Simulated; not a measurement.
# The In2S2 bilayer (AB) between two gates, part 2 of 2

Aim: screening and gap of the neutral In2S2 bilayer (AB) between oppositely charged gates.

Plane-wave DFT, PBE-D3(BJ), built-in PAW.

So far, gap along the path (eV): step 3 (gated layer, displacement field 0, start network) 1.36; step 4 (displacement field 0.905 V/nm) 1.35; step 5 (displacement field 1.81 V/nm) 1.31; step 6 (displacement field 2.71 V/nm) 1.27; step 7 (displacement field 3.62 V/nm) 1.21.

## (8) Gated layer, displacement field -1.81 V/nm

Contents of input.yaml:

```yaml
crystal:
  lattice:
    - [3.8775500685, 0.0, 0.0]
    - [-1.9387750342, 3.3580568637, 0.0]
    - [0.0, 0.0, 56.2268877553]
  atoms:
    - { symbol: S, position: [0.3333333333, 0.6666666667, 0.3823793359] }
    - { symbol: In, position: [0.0, 0.0, 0.4035745823] }
    - { symbol: In, position: [0.0, 0.0, 0.4533256002] }
    - { symbol: S, position: [0.3333333333, 0.6666666667, 0.4743874705] }
    - { symbol: S, position: [0.6666666667, 0.3333333333, 0.5256008851] }
    - { symbol: In, position: [0.3333333333, 0.6666666667, 0.5466741579] }
    - { symbol: In, position: [0.3333333333, 0.6666666667, 0.596426337] }
    - { symbol: S, position: [0.6666666667, 0.3333333333, 0.6176206641] }
  periodic: [true, true, false]
  symmetry: { detect: true }
kpoints:
  mp_grid: { grid: [24, 24, 1] }
  band_path:
    path: [[0, 0, 0], [0.5, 0, 0], [0.33333333, 0.33333333, 0], [0, 0, 0]]
    npoints: 16
hamiltonian:
  xc: pbe
  dispersion: d3bj
scf:
  occupations: { method: fermi_dirac, width: 0.02585 }
  convergence: { dr2_threshold: 1.0e-10 }
output:
  forces: true
  eigenvalues: true
  dos: { projected: true, e_range: [-3, 3], de: 0.01 }
  write_potential: true
  write_density: true
  volumetric_format: npy
  elf: true
external_charges:
  - { charge: 0, barrier: 10, axis: 3, height: 38.227, sigma: 0.25 }
  - { charge: 0.013021, axis: 3, height: 39.727, sigma: 0.5 }
  - { charge: 0, barrier: 10, axis: 3, height: 18.0, sigma: 0.25 }
  - { charge: -0.013021, axis: 3, height: 16.5, sigma: 0.5 }
```

Command:

```bash
dft run input.yaml --threads 4 --pin off --max-ram 8192MiB --backend cpu --events-out ev --progress --plain --runs-dir out
```

Run time: 2.4 min. Hardware: 4 threads of Arm Neoverse V1, shared host; peak memory 2.2 GiB; 9.6 min of CPU time.

The density of states has structure finer than the step of the table below, so its rows give means over 0.2 eV, whole bins alone (the curve runs from -3 to 2.62 eV). Peaks (eV: height): -2.95: 10.6, -2.70: 12.8, -2.37: 20.6, -1.92: 11.8, -1.69: 8.23, -1.20: 13.4, 1.84: 9.52.

Table of density of states by energy, zero at the Fermi level of the run, which the smearing sets inside the gap; means over each step:

| energy (eV) | density of states (states/eV a cell) |
| --- | --- |
| -2.8 | 8.90 |
| -2.6 | 9.98 |
| -2.4 | 11.9 |
| -2.2 | 4.34 |
| -2.0 | 4.80 |
| -1.8 | 5.10 |
| -1.6 | 4.16 |
| -1.4 | 3.25 |
| -1.2 | 4.51 |
| -1.0 | 1.40 |
| -0.8 | 1.89 |
| -0.6 | 0 |
| -0.4 | 0 |
| -0.2 | 0 |
| 0.0 | 0 |
| 0.2 | 0 |
| 0.4 | 0 |
| 0.6 | 0.0320 |
| 0.8 | 0.149 |
| 1.0 | 0.185 |
| 1.2 | 0.795 |
| 1.4 | 2.14 |
| 1.6 | 4.82 |
| 1.8 | 7.18 |
| 2.0 | 7.51 |
| 2.2 | 6.45 |
| 2.4 | 5.62 |

The gap, the smaller of path and mesh, is 1.338 eV.

## (9) The series together

This step: plane-wave DFT, PBE-D3(BJ), built-in PAW; response to a displacement field between two gates.

The potential behind each gate is read from every run and counted from the uncharged case.

Numbers from this step:

- electrostatic distance between the gates: 9.589 Å
- geometric distance between the gates: 23.23 Å

Electron's potential behind the upper gate less behind the lower, less the value without field. Table of step of the electron's potential energy between the gates by displacement field D/eps0:

| displacement field D/eps0 (V/nm) | step of the electron's potential energy between the gates (eV) |
| --- | --- |
| -1.81 | -1.74 |
| 0.00 | 0 |
| 0.90 | 0.868 |
| 1.81 | 1.74 |
| 2.71 | 2.60 |
| 3.62 | 3.47 |

The smaller of the gaps on the path and on the k-mesh, counted as 0 under 0.03 eV. The gap by displacement field D/eps0:

| displacement field D/eps0 (V/nm) | gap (eV) |
| --- | --- |
| -1.81 | 1.34 |
| 0.00 | 1.36 |
| 0.90 | 1.35 |
| 1.81 | 1.31 |
| 2.71 | 1.27 |
| 3.62 | 1.21 |

By hand: 3.62 V/nm over the 23.23 Å between the sheets would give 8.41 V in vacuum; the run has 3.47 V, as over 9.58 Å.

## (10) A changed input

This step: plane-wave DFT, PBE-D3(BJ), built-in PAW.

An input spoilt on purpose, to show how the run answers: it repeats the earlier run at 0.905 V/nm with scf.max_iter to 5.

Changes to input.yaml since step 8:

```diff
@@ -27,2 +27,3 @@
   convergence: { dr2_threshold: 1.0e-10 }
+  max_iter: 5
 output:
@@ -30,3 +31,2 @@
   eigenvalues: true
-  dos: { projected: true, e_range: [-3, 3], de: 0.01 }
   write_potential: true
@@ -34,7 +34,6 @@
   volumetric_format: npy
-  elf: true
 external_charges:
   - { charge: 0, barrier: 10, axis: 3, height: 38.227, sigma: 0.25 }
-  - { charge: 0.013021, axis: 3, height: 39.727, sigma: 0.5 }
+  - { charge: -0.006511, axis: 3, height: 39.727, sigma: 0.5 }
   - { charge: 0, barrier: 10, axis: 3, height: 18.0, sigma: 0.25 }
-  - { charge: -0.013021, axis: 3, height: 16.5, sigma: 0.5 }
+  - { charge: 0.006511, axis: 3, height: 16.5, sigma: 0.5 }
```

It took 79 s on 4 threads; peak memory 1.9 GiB.

Residual by cycle:

cycle, log10 residual and a bar from the least value:
```
        1        0.8 ##############################
        2        0.2 ####################
        3       -0.6 #######
        4       -0.7 #####
        5       -1.1
```

After 5 cycles the residual stands at 0.088. The cap of 5 cycles in the input ended the loop.

The program's message: “Error: did not converge after 5 iterations: dr2 = 8.80e-2 (threshold 1.00e-10), under the density mixer `msr1`, which `scf.mixing.algorithm: auto` chose by the deck's other keys (type `scf.mixing.algo …”

The fault put into the input: too few SCF iterations.

## (11) A changed input

An input spoilt on purpose, to show how the run answers: it repeats the earlier run at 0.905 V/nm with crystal.atoms[0].position to [0.66666667, 0.33333333, 0.52560089], and scf.max_iter set to 60.

Changes to input.yaml since step 10:

```diff
@@ -6,3 +6,3 @@
   atoms:
-    - { symbol: S, position: [0.3333333333, 0.6666666667, 0.3823793359] }
+    - { symbol: S, position: [0.66666667, 0.33333333, 0.52560089] }
     - { symbol: In, position: [0.0, 0.0, 0.4035745823] }
@@ -27,3 +27,3 @@
   convergence: { dr2_threshold: 1.0e-10 }
-  max_iter: 5
+  max_iter: 60
 output:
```

The job ended after 0.02 s (4 threads; peak memory 0.035 GiB).

The input was rejected at the start.

The program's message: “Error: atoms 0 (S) and 4 (S) coincide: fractional positions [0.66666667, 0.33333333, 0.52560089] and [0.6666666667, 0.3333333333, 0.5256008851] are 2.76e-7 Å apart, within the symmetry tolerance 1e-5 …”

The fault put into the input: atoms that overlap.

## (12) Summary of results

| Item | Value |
| --- | --- |
| gap with uncharged gates | 1.36 eV |
| electrostatic distance between the gates | 9.59 Å |
| geometric distance between the gates | 23.2 Å |
| gap at 3.62 V/nm | 1.21 eV |

In words: The gap goes from 1.36 to 1.21 eV at 3.6 V/nm. The layers screen the field: the voltage is that of a vacuum gap 13.6 Å narrower than the real distance. The gates are charged sheets behind model barriers, not atoms. Gaps are the smaller of those on the path and on the mesh; band edges between these points would make them smaller still. Spin-orbit coupling is left out, which matters for the bands of elements this heavy.

[Logs are printed without paths, hosts, clocks, repeated set-up lines and the standing remarks that a program may print on its own settings, such as how far it seeks lower states.]

[Hosts, paths, dates, database ids (printed as entryN), source tags and the programs' standing remarks are cut or masked in the printed files.]

[Maps of the electrostatic potential energy from the program leave out the sawtooth potential of an applied field or a dipole correction, so their vacuum need not be flat; planar profiles and work functions include it.]
